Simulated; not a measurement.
# 1T-VO2 monolayer in a perpendicular field, part 2 of 3

Wanted: the out-of-plane response of the 1T-VO2 monolayer. A positive field points along +c.

Plane-wave DFT, PBE+U-D3(BJ), built-in PAW.

So far. Step 2 (Relaxation): The lattice constant a goes from 2.965 to 3.032 Å.

## Step 3: Single point, field 0

A sawtooth potential applies the field, turning back in the middle of the vacuum. With the dipole correction the typed value is the field outside the slab. The induced dipole is small, so the SCF threshold is tight.

The cell differs from the one that the last finished run ended in (c 28.363 → 19.917 Å).

input.yaml reads:

```yaml
crystal:
  lattice:
    - [3.0324001644, -8.52e-08, 0.0]
    - [-1.516200156, 2.4712862625, 0.0]
    - [0.0, 0.0, 19.9169997352]
  atoms:
    - { symbol: O, position: [0.6758340145, 0.3516680117, 0.4518752884], spin: -0.04 }
    - { symbol: V, position: [0.0, 0.0, 0.5], spin: 0.82 }
    - { symbol: O, position: [0.3241659855, 0.6483319883, 0.5481247116], spin: -0.04 }
magnetization:
  spin_polarized: true
kpoints:
  mp_grid: { grid: [18, 18, 1] }
  band_path:
    path: [[0, 0, 0], [0.5, 0, 0], [0.33333333, 0.33333333, 0], [0, 0, 0]]
    npoints: 16
hamiltonian:
  xc: pbe
  dispersion: d3bj
  hubbard: { sites: [{ species: V, l: d, u_eff: 2.0 }] }
scf:
  occupations: { method: fermi_dirac, width: 0.02585 }
  convergence: { dr2_threshold: 1.0e-10 }
efield:
  axis: 3
  dipole_correction: true
  ramp_position: 0.97
  ramp_width: 0.06
  amplitude: 0
output:
  dos: { projected: true, e_range: [-6, 5] }
  bader: true
  write_potential: true
  write_density: true
  volumetric_format: npy
  elf: true
```

Launch:

```
> dft run input.yaml --threads 2 --pin off --max-ram 3072MiB --backend cpu --events-out ev --progress --plain --runs-dir out
```

Numbers of over 12 decimals in the logs are rounded to 6 here.

Output:

```text
Warning: the atoms were moved onto the symmetric positions of the space group found under crystal.symmetry.tolerance 1.0e-5 (fractional; no operation is sought that the atoms, as they stand in a round, miss by more than twice it, and no atom is moved by as much as it), and the run uses the moved positions. Before a round's move an operation carried an atom to 5.25e-8 Å from where it should land, the largest such dist [...]
[...]
Crystal: 3 atoms, lattice volume = 149.257 Å³
Basis set: ecut = 420 eV, 2887 PW (Γ)
Bands: 17, of which v1, the nominal top of the filled ones, is band 13 counted from 1 (12 counted from 0)
Symmetry: 2 space group operations
k-points: 91 of 324 (time reversal used)
[...]
Starting moments: Σ|m| = 0.9 μB on 3 of 3 sites
[...]
SCF iter   1: F=—  HF=-4051.266508 eV  |F-HF|=—  |Δ(HF+E_count)|=         —  Δρ=5.64e-2 (↑5.64e-2 ↓5.59e-2)  dr2=1.95e1  dr2_m=4.30e-2  M=1.000 μB ∫|m|=1.020 μB  β_m=0.30  ethr=3.10e-3  p=0.000 e·Å  D=9.38e-14 V/Å  ΔV_dip=-0.00 eV  dr2_dipole=1.73e-10  V_vac-E_F(+/−)=6.42/6.42 eV  ⟨swp⟩=8.3  Hψ=19286  notcnv=0
efield: sawtooth ramp at fractional position 0.9700 (set: `efield.ramp_position`, or a place that a band, a saddle search or an elastic batch's reference lends), width 0.0600; the density the first Hamiltonian is built on has a dipole p = 0.000 e·Å; the dipole correction subtracts the counter field D = 9.38e-14 V/Å, which shifts the + side's vacuum level by -0.00 eV against the − side's; the planar-averaged density in the ramp window peaks in size at 6.7e-7 e/Å³
[...]
SCF iter   2: F=—  HF=-4047.246138 eV  |F-HF|=—  |Δ(HF+E_count)|=    4.02e0  Δρ=1.56e-2 (↑1.32e-2 ↓1.56e-2)  dr2=8.12e-1  dr2_m=7.68e-2  M=1.000 μB ∫|m|=1.141 μB  β_m=1.00  ethr=3.10e-3  p=-0.000 e·Å  D=-6.35e-9 V/Å  ΔV_dip=0.00 eV  dr2_dipole=5.59e-11  V_vac-E_F(+/−)=8.03/8.03 eV  ⟨swp⟩=3.8  Hψ=9613  notcnv=0  defer=25  κ⁻¹=1.0e0(r=1)
[...]
SCF iter   5: F=—  HF=-4047.348725 eV  |F-HF|=—  |Δ(HF+E_count)|=   7.05e-2  Δρ=6.74e-3 (↑6.74e-3 ↓4.09e-3)  dr2=1.14e-1  dr2_m=3.60e-3  M=1.000 μB ∫|m|=1.312 μB  β_m=1.20  ethr=5.97e-4  p=-0.000 e·Å  D=-3.74e-5 V/Å  ΔV_dip=0.00 eV  dr2_dipole=4.02e-8  V_vac-E_F(+/−)=6.89/6.89 eV  ⟨swp⟩=2.5  Hψ=5615  notcnv=0  defer=66  κ⁻¹=1.0e0(r=1)
density mixer auto → broyden: no gap read (density of states about μ 1.04 of a free-electron gas's, 12 screened modes)
SCF iter   6: F=—  HF=-4047.366964 eV  |F-HF|=—  |Δ(HF+E_count)|=   1.82e-2  Δρ=4.09e-3 (↑4.09e-3 ↓2.24e-3)  dr2=1.59e-2  dr2_m=1.63e-3  M=1.000 μB ∫|m|=1.290 μB  β_m=1.20  ethr=4.55e-4  p=0.000 e·Å  D=1.40e-5 V/Å  ΔV_dip=-0.00 eV  dr2_dipole=4.94e-9  V_vac-E_F(+/−)=6.75/6.75 eV  ⟨swp⟩=2.1  Hψ=5072  notcnv=0  defer=89  κ⁻¹=6.9e-3(r=2)
[...]
SCF iter  22: F=-4047.502997 eV  HF=-4047.502997 eV  |F-HF|=1.32e-11  |Δ(HF+E_count)|=  2.37e-10  Δρ=1.20e-7 (↑1.20e-7 ↓9.37e-8)  dr2=3.29e-11  dr2_m=1.77e-12  M=1.000 μB ∫|m|=1.181 μB  ethr=1.00e-12  p=0.000 e·Å  D=1.27e-7 V/Å  ΔV_dip=-0.00 eV  dr2_dipole=3.48e-13  V_vac-E_F(+/−)=6.83/6.83 eV  ⟨swp⟩=1.6  Hψ=7693  notcnv=0
SCF 1 converged in 22 iterations: F = -4047.502997 eV  dr2 = 3.29e-11
[...]
Symmetry: 1 space group operations
k-points: 164 of 324 (time reversal used)
[...]
SCF iter   1: F=—  HF=-4047.502997 eV  |F-HF|=—  |Δ(HF+E_count)|=         —  Δρ=1.60e-7 (↑1.60e-7 ↓1.16e-7)  dr2=4.71e-11  dr2_m=2.95e-12  M=1.000 μB ∫|m|=1.181 μB  ethr=1.00e-12  p=0.000 e·Å  D=1.27e-7 V/Å  ΔV_dip=-0.00 eV  dr2_dipole=4.03e-13  V_vac-E_F(+/−)=6.83/6.83 eV  ⟨swp⟩=1.4  Hψ=38289  notcnv=0
efield: sawtooth ramp at fractional position 0.9700 (kept from the solve that this one continues, or follows in the run), width 0.0600; the density the first Hamiltonian is built on has a dipole p = 0.000 e·Å; the dipole correction subtracts the counter field D = 1.27e-7 V/Å, which shifts the + side's vacuum level by -0.00 eV against the − side's; the planar-averaged density in the ramp window peaks in size at 2.3e-7 e/Å³
[...]
SCF iter   2: F=—  HF=-4047.493162 eV  |F-HF|=—  |Δ(HF+E_count)|=   9.83e-3  Δρ=2.74e-3 (↑2.74e-3 ↓1.32e-3)  dr2=1.57e-2  dr2_m=9.66e-4  M=1.000 μB ∫|m|=1.174 μB  ethr=4.00e-6  p=-0.000 e·Å  D=-8.59e-7 V/Å  ΔV_dip=0.00 eV  dr2_dipole=1.91e-11  V_vac-E_F(+/−)=6.85/6.85 eV  ⟨swp⟩=1.0  Hψ=34470  notcnv=0
[...]
SCF iter   4: F=—  HF=-4047.502997 eV  |F-HF|=—  |Δ(HF+E_count)|=   2.90e-5  Δρ=4.02e-7 (↑4.02e-7 ↓2.59e-7)  dr2=5.90e-10  dr2_m=8.07e-11  M=1.000 μB ∫|m|=1.181 μB  ethr=4.35e-8  p=-0.000 e·Å  D=-2.15e-6 V/Å  ΔV_dip=0.00 eV  dr2_dipole=6.97e-11  V_vac-E_F(+/−)=6.83/6.83 eV  ⟨swp⟩=1.0  Hψ=12529  notcnv=0
an SCF along what the orbitals of the run's state read of its open shells (or to have them read: on a GPU, or by another smearing), with 1 of the crystal's symmetry operations given up (164 k-points in place of 91), reached no lower state that the run goes on to. This is no proof of a minimum
[...]
this state was not tested for a lower state beside it, because the mixer in use, unlike msr1, does not test its closes by its own steps (another_mixer; see scf.mixing.algorithm and scf.lower_state_search)
NSCF: frozen V_eff on 49 k-points
[...]
SCF converged after 22 iterations
Magnetization: 1.0000 μB (13.0000 up, 12.0000 down)
Absolute magnetization: 1.1816 μB (∫|ρ↑−ρ↓|, with the PAW one-centre terms)
[...]
Per-site moments (μB) at R_I (Å): [(-0.039135, 0.770151), (0.818111, 0.770151), (-0.039135, 0.770151)]
Free energy (F): -4047.502997 eV
[...]
Internal energy: -4047.502996 eV  (E = F + TS)
E sigma→0 (E₀):  -4047.502997 eV
Entropy (-TS):   -0.000001 eV (-0.000 meV/atom)
Fermi energy:    -3.381849 eV
Dipole field:    D = -0.000001 V/Å  (p = -0.000001 e·Å, saw-weighted, corrected)
Work function:   Φ+ = 6.8330 eV   Φ− = 6.8330 eV
Levels:          The Fermi level and band energies are counted from a zero that moves with the ramp; work functions are not
[...]
--- Band table (eV; the first three rows and the last of 182) ---
  k-point 0 ↑: bands = [... 9 lower, -5.5886, -5.2006, -5.0895, -4.4467, -3.1696, -1.8249, 0.8997, 0.9222]
  k-point 1 ↑: bands = [... 9 lower, -5.5509, -5.3241, -5.3203, -4.3321, -3.0549, -1.8092, 0.8069, 0.8713]
  k-point 2 ↑: bands = [... 9 lower, -5.9365, -5.6046, -5.3228, -4.1776, -2.7903, -1.7804, 0.5238, 0.7970]
  k-point 90 ↓: bands = [... 9 lower, -6.8760, -6.7356, -5.4492, -1.6125, -1.3013, -0.5441, 0.5263, 1.1081]
Occupation matrices written to <dir>
--- Bader charges: 3 sites ---
  site symbol  charge [e]  shift [e]    m [muB]
     0      O     -1.0598     0.0013    -0.0110
     1      V      2.1197     0.0027     1.0219
     2      O     -1.0598     0.0013    -0.0110
  estimated error of the sums over rays = 6.2e-4 e
```

Elapsed: 7.4 min, on 2 threads of Arm Neoverse N1, shared host; peak memory 1.9 GiB.

This step gave:

| Property | Result |
| --- | --- |
| site moments | -0.03914, 0.8181, -0.03914 μB |
| dipole along the normal | -6.53e-7 e·Å |
| gap along the path | 0.4862 eV |
| ionisation energy, upper face | 7.107 eV |
| electron affinity, upper face | 6.621 eV |
| gap, the smaller of path and mesh | 0.4760 eV |

Running mean over a fixed 2.5 Å (it still follows the layers) of the planar mean; the ramp of the sawtooth is left out. Table of electron's electrostatic potential energy less the Fermi level by z:

```
z (Å)  electron's electrostatic potential energy less the Fermi level (eV)
  3.0                                                                 6.83
  3.5                                                                 6.83
  4.0                                                                 6.83
  4.5                                                                 6.83
  5.0                                                                 6.83
  5.5                                                                 6.83
  6.0                                                                 6.83
  6.5                                                                 6.80
  7.0                                                                 6.64
  7.5                                                                 5.49
  8.0                                                                 2.60
  8.5                                                                -1.12
  9.0                                                                -4.84
  9.5                                                                -8.35
 10.0                                                                -9.84
 10.5                                                                -7.84
 11.0                                                                -4.23
 11.5                                                               -0.506
 12.0                                                                 3.17
 12.5                                                                 5.81
 13.0                                                                 6.69
 13.5                                                                 6.81
 14.0                                                                 6.83
 14.5                                                                 6.83
 15.0                                                                 6.83
 15.5                                                                 6.83
 16.0                                                                 6.83
 16.5                                                                 6.83
 17.0                                                                 6.83
```

The density of states has structure finer than the step of the table below, so its rows give means over 0.25 eV, whole bins alone (the curve runs from -6 to 2.19 eV). Peaks (eV: height): total -5.750: 6.06, -5.420: 6.25, -3.660: 6.60, -3.300: 5.09, 1.250: 5.42, 1.360: 4.97, 2.050: 7.77; up -5.750: 5.31, -5.420: 2.86, -3.790: 3.45, -3.660: 3.17, 1.170: 2.79, 1.250: 5.09, 1.360: 4.40; down -5.420: 3.39, -3.660: 3.43, -3.300: 3.40, -1.700: 2.99, 1.690: 4.09, 1.910: 3.05, 2.050: 7.77.

Table of density of states by energy, zero at the Fermi level of the run, which the smearing sets inside the gap; means over each step; values in states/eV a cell:

```
energy (eV)   total      up    down
      -5.75    2.93    2.18   0.754
      -5.50    3.58    1.48    2.10
      -5.25    3.31    1.72    1.60
      -5.00    3.79    1.78    2.01
      -4.75    2.67   0.957    1.71
      -4.50    2.66    1.23    1.42
      -4.25    2.24   0.988    1.25
      -4.00    1.32   0.896   0.419
      -3.75    3.17    2.18   0.993
      -3.50    3.74    1.54    2.21
      -3.25    3.33    1.44    1.89
      -3.00    2.32    1.07    1.25
      -2.75    1.49   0.636   0.850
      -2.50    1.75   0.808   0.944
      -2.25    2.58    1.20    1.38
      -2.00    1.92   0.867    1.05
      -1.75    2.89    1.39    1.50
      -1.50   0.282   0.260  0.0227
      -1.25       0       0       0
      -1.00   0.518   0.518       0
      -0.75    1.44    1.44       0
      -0.50    1.52    1.52       0
      -0.25   0.434   0.434       0
       0.00       0       0       0
       0.25  0.0828  0.0828       0
       0.50   0.238   0.238       0
       0.75    1.13    1.13       0
       1.00    1.67    1.54   0.137
       1.25    3.70    3.33   0.371
       1.50    3.29    1.88    1.41
       1.75    2.30  0.0163    2.29
       2.00    3.44       0    3.44
```

Projected DOS per atom over height of the atomic layer and energy from the Fermi level. Layers: O V O from below.

Ten even steps from '_' (0.00 states/eV) to '@' (2.76 states/eV), each cell a mean:
```
__@@__
__##__
..@@..
__==__
______
______
__..__
__--__
__::__
______
--__--
--__--
--__--
::__::
==..==
++::++
::..::
--..--
--::--
==--==
==--==
::::::
```
Columns: height of the atomic layer (Å) from 9 to 10.9; rows upwards: energy from the Fermi level (eV) from -5.96 to 2.14.

Projected DOS per atom, spin up over height of the atomic layer and energy from the Fermi level. Layers: O V O from below.

Values in states/eV, 22 rows by 3 columns, each cell a mean:
```
0.00 0.00 0.00
0.11 0.57 0.11
0.26 2.27 0.26
0.15 1.11 0.15
0.02 0.24 0.02
0.00 0.03 0.00
0.08 0.32 0.08
0.20 1.05 0.20
0.05 0.64 0.05
0.01 0.00 0.01
0.56 0.04 0.56
0.46 0.06 0.46
0.40 0.10 0.40
0.34 0.14 0.34
0.54 0.26 0.54
0.69 0.43 0.69
0.41 0.30 0.41
0.44 0.21 0.44
0.39 0.26 0.39
0.60 0.51 0.60
0.51 0.50 0.51
0.56 0.59 0.56
```
Columns: height of the atomic layer (Å) from 9 to 10.9; rows upwards: energy from the Fermi level (eV) from -5.96 to 2.14.

Projected DOS per atom, spin down over height of the atomic layer and energy from the Fermi level. Layers: O V O from below.

Ten even steps from '0' (0.00 states/eV) to '9' (2.63 states/eV), each cell a mean:
```
090
050
010
000
000
000
000
000
000
000
202
202
101
101
212
313
000
202
212
222
212
000
```
Columns: height of the atomic layer (Å) from 9 to 10.9; rows upwards: energy from the Fermi level (eV) from -5.96 to 2.14.

Deep bands are left out, so band numbers here count from the lowest band kept and differ from the log's. Electronic bands along the path, in eV, zero at the Fermi level of the run, which the smearing sets inside the gap; # counts the bands kept:

```
      point  up #6  up #7  up #8  up #9  down #5  down #6  down #7  down #8
          Γ  -1.71  -1.06   0.21   1.56    -1.88    -1.76     0.93     1.59
    halfway  -1.64  -0.27   0.72   1.44    -2.50    -1.69     1.37     2.04
  (1/2,0,0)  -2.26  -0.92   0.72   1.24    -2.86    -2.32     1.39     2.04
    halfway  -2.40  -0.91   0.96   1.37    -3.12    -2.39     1.63     2.07
(1/3,1/3,0)  -2.77  -0.97   1.16   1.45    -3.02    -2.78     1.67     2.12
    halfway  -1.68  -0.38   1.13   1.44    -3.21    -1.71     1.76     2.16
          Γ  -1.71  -1.06   0.21   1.56    -1.88    -1.76     0.93     1.59
```

Spin density in the ca plane at fractional y = 0.000, with atoms of V within 0.2 Å of it.

Ten even steps from '0' (0.0 e/Å³) to '9' (1.2 e/Å³), each cell a mean:
```
00000000000000000000002762000000000000000000
00000000000000000000000430000000000000000000
00000000000000000000000000000000000000000000
00000000000000000000000000000000000000000000
00000000000000000000000000000000000000000000
00000000000000000000000210000000000000000000
00000000000000000000000650000000000000000000
00000000000000000000014994100000000000000000
```
Columns run along c (16.0 Å, from fractional 0.07 to 0.88 of the cell), rows up along a (3.0 Å). Atoms in or near the plane, at fractional coordinates: V at (0.50, 0.00).

ELF of down spins in the ca plane at fractional y = 0.000, with atoms of V within 0.2 Å of it. It is the smooth field of the valence electrons, not physical close to the nuclei.

Ten even steps from '0' (0.00) to '9' (0.78), each cell a mean:
```
00000000000000000000018997100000000000000000
00000000000000000001213652121000000000000000
00000000000000000024662113664100000000000000
00000000000000000136886226886310000000000000
00000000000000000136884115885200000000000000
00000000000000000013431221342100000000000000
00000000000000000000016995100000000000000000
00000000000000000000029998100000000000000000
```
Columns run along c (16.0 Å, from fractional 0.07 to 0.88 of the cell), rows up along a (3.0 Å). Atoms in or near the plane, at fractional coordinates: V at (0.50, 0.00).

Valence density in the ca plane at fractional y = 0.000, with atoms of V within 0.2 Å of it. It is the smooth field of the valence electrons, not physical close to the nuclei.

Values in units of 1e0 e/Å³, 5 rows by 16 columns, each cell a mean:
```
0.0 0.0 0.0 0.0 0.0 0.0 0.0 0.2 6.0 1.4 0.0 0.0 0.0 0.0 0.0 0.0
0.0 0.0 0.0 0.0 0.0 0.0 0.0 0.3 0.5 0.4 0.1 0.0 0.0 0.0 0.0 0.0
0.0 0.0 0.0 0.0 0.0 0.0 0.0 0.4 0.3 0.4 0.1 0.0 0.0 0.0 0.0 0.0
0.0 0.0 0.0 0.0 0.0 0.0 0.0 0.2 1.2 0.4 0.1 0.0 0.0 0.0 0.0 0.0
0.0 0.0 0.0 0.0 0.0 0.0 0.0 0.3 8.8 2.1 0.0 0.0 0.0 0.0 0.0 0.0
```
Columns run along c (16.0 Å, from fractional 0.07 to 0.88 of the cell), rows up along a (3.0 Å). Atoms in or near the plane, at fractional coordinates: V at (0.50, 0.00).

The gap is 0.48 eV, with the valence edge 7.11 eV and the conduction edge 6.62 eV under the upper vacuum level.

## Step 4: Single point, field 0.1 V/Å

Edit input.yaml of step 3 so:

```diff
@@ -28,6 +28,4 @@
   ramp_width: 0.06
-  amplitude: 0
+  amplitude: 0.1
 output:
-  dos: { projected: true, e_range: [-6, 5] }
-  bader: true
   write_potential: true
@@ -35,2 +33 @@
   volumetric_format: npy
-  elf: true
```

Output:

```text
[...]
Crystal: 3 atoms, lattice volume = 149.257 Å³
Basis set: ecut = 420 eV, 2887 PW (Γ)
Bands: 17, of which v1, the nominal top of the filled ones, is band 13 counted from 1 (12 counted from 0)
Symmetry: 2 space group operations
k-points: 91 of 324 (time reversal used)
[...]
k-point 0 ↑: bands = [... 9 lower, -5.5888, -5.2008, -5.0897, -4.4469, -3.1698, -1.8251, 0.8995, 0.9219]
  k-point 1 ↑: bands = [... 9 lower, -5.5511, -5.3243, -5.3205, -4.3323, -3.0552, -1.8095, 0.8066, 0.8711]
  k-point 2 ↑: bands = [... 9 lower, -5.9368, -5.6048, -5.3230, -4.1779, -2.7905, -1.7807, 0.5235, 0.7968]
  k-point 90 ↓: bands = [... 9 lower, -6.8766, -6.7355, -5.4493, -1.6127, -1.3015, -0.5443, 0.5261, 1.1078]
Occupation matrices written to <dir>
[key lines of the parts left out:]
SCF converged after 23 iterations
Magnetization: 1.0000 μB (13.0000 up, 12.0000 down)
Free energy (F): -4047.503621 eV
Fermi energy:    -3.382065 eV
Dipole field:    D = 0.015125 V/Å  (p = 0.012475 e·Å, saw-weighted, corrected)
```

It took 5.9 min on 2 threads; peak memory 1.9 GiB.

The dipole is 0.0125 e·Å, and the gap 0.476 eV.

## Step 5: Single point, field -0.1 V/Å

Edit input.yaml of step 4 so:

```diff
@@ -28,3 +28,3 @@
   ramp_width: 0.06
-  amplitude: 0.1
+  amplitude: -0.1
 output:
```

Output:

```text
[...]
Crystal: 3 atoms, lattice volume = 149.257 Å³
Basis set: ecut = 420 eV, 2887 PW (Γ)
Bands: 17, of which v1, the nominal top of the filled ones, is band 13 counted from 1 (12 counted from 0)
Symmetry: 2 space group operations
k-points: 91 of 324 (time reversal used)
[...]
k-point 0 ↑: bands = [... 9 lower, -5.5888, -5.2008, -5.0897, -4.4469, -3.1698, -1.8251, 0.8995, 0.9219]
  k-point 1 ↑: bands = [... 9 lower, -5.5511, -5.3243, -5.3205, -4.3323, -3.0552, -1.8095, 0.8066, 0.8711]
  k-point 2 ↑: bands = [... 9 lower, -5.9368, -5.6048, -5.3230, -4.1779, -2.7905, -1.7807, 0.5235, 0.7968]
  k-point 90 ↓: bands = [... 9 lower, -6.8766, -6.7355, -5.4493, -1.6127, -1.3015, -0.5443, 0.5261, 1.1078]
Occupation matrices written to <dir>
[key lines of the parts left out:]
SCF converged after 23 iterations
Magnetization: 1.0000 μB (13.0000 up, 12.0000 down)
Free energy (F): -4047.503621 eV
Fermi energy:    -3.382064 eV
Dipole field:    D = -0.015125 V/Å  (p = -0.012475 e·Å, saw-weighted, corrected)
```

Elapsed: 5.6 min, on 2 threads; peak memory 1.9 GiB; 9.9 min of CPU time.

The dipole is -0.0125 e·Å, and the gap 0.476 eV.

## Step 6: Atoms held, field 0.5 V/Å

Edit input.yaml of step 5 so:

```diff
@@ -28,3 +28,3 @@
   ramp_width: 0.06
-  amplitude: -0.1
+  amplitude: 0.5
 output:
```

Output:

```text
[...]
Crystal: 3 atoms, lattice volume = 149.257 Å³
Basis set: ecut = 420 eV, 2887 PW (Γ)
Bands: 17, of which v1, the nominal top of the filled ones, is band 13 counted from 1 (12 counted from 0)
Symmetry: 2 space group operations
k-points: 91 of 324 (time reversal used)
[...]
k-point 0 ↑: bands = [... 9 lower, -5.5946, -5.2064, -5.0954, -4.4520, -3.1750, -1.8307, 0.8942, 0.9145]
  k-point 1 ↑: bands = [... 9 lower, -5.5569, -5.3299, -5.3260, -4.3374, -3.0604, -1.8151, 0.7979, 0.8658]
  k-point 2 ↑: bands = [... 9 lower, -5.9423, -5.6102, -5.3287, -4.1831, -2.7957, -1.7864, 0.5143, 0.7915]
  k-point 90 ↓: bands = [... 9 lower, -6.8904, -6.7319, -5.4540, -1.6178, -1.3068, -0.5496, 0.5206, 1.1023]
Occupation matrices written to <dir>
[key lines of the parts left out:]
SCF converged after 24 iterations
Magnetization: 1.0000 μB (13.0000 up, 12.0000 down)
Free energy (F): -4047.518595 eV
Fermi energy:    -3.387292 eV
Dipole field:    D = 0.075664 V/Å  (p = 0.062411 e·Å, saw-weighted, corrected)
```

Wall time 5.5 min (2 threads); peak memory 1.9 GiB.

The dipole is 0.0624 e·Å, and the gap 0.476 eV.

(Continued in part 3 of 3.)

[Logs are printed without paths, hosts, clocks, repeated set-up lines and the standing remarks that a program may print on its own settings, such as how far it seeks lower states.]

[Hosts, paths, dates, database ids (printed as entryN), source tags and the programs' standing remarks are cut or masked in the printed files.]

[Maps of the electrostatic potential energy from the program leave out the sawtooth potential of an applied field or a dipole correction, so their vacuum need not be flat; planar profiles and work functions include it.]

[The density of states shown here was stored with 400 of the rows of the run's finer table, so its peaks can read low, often by over a quarter, or be missed, and its means over a window can be off by a tenth or more.]
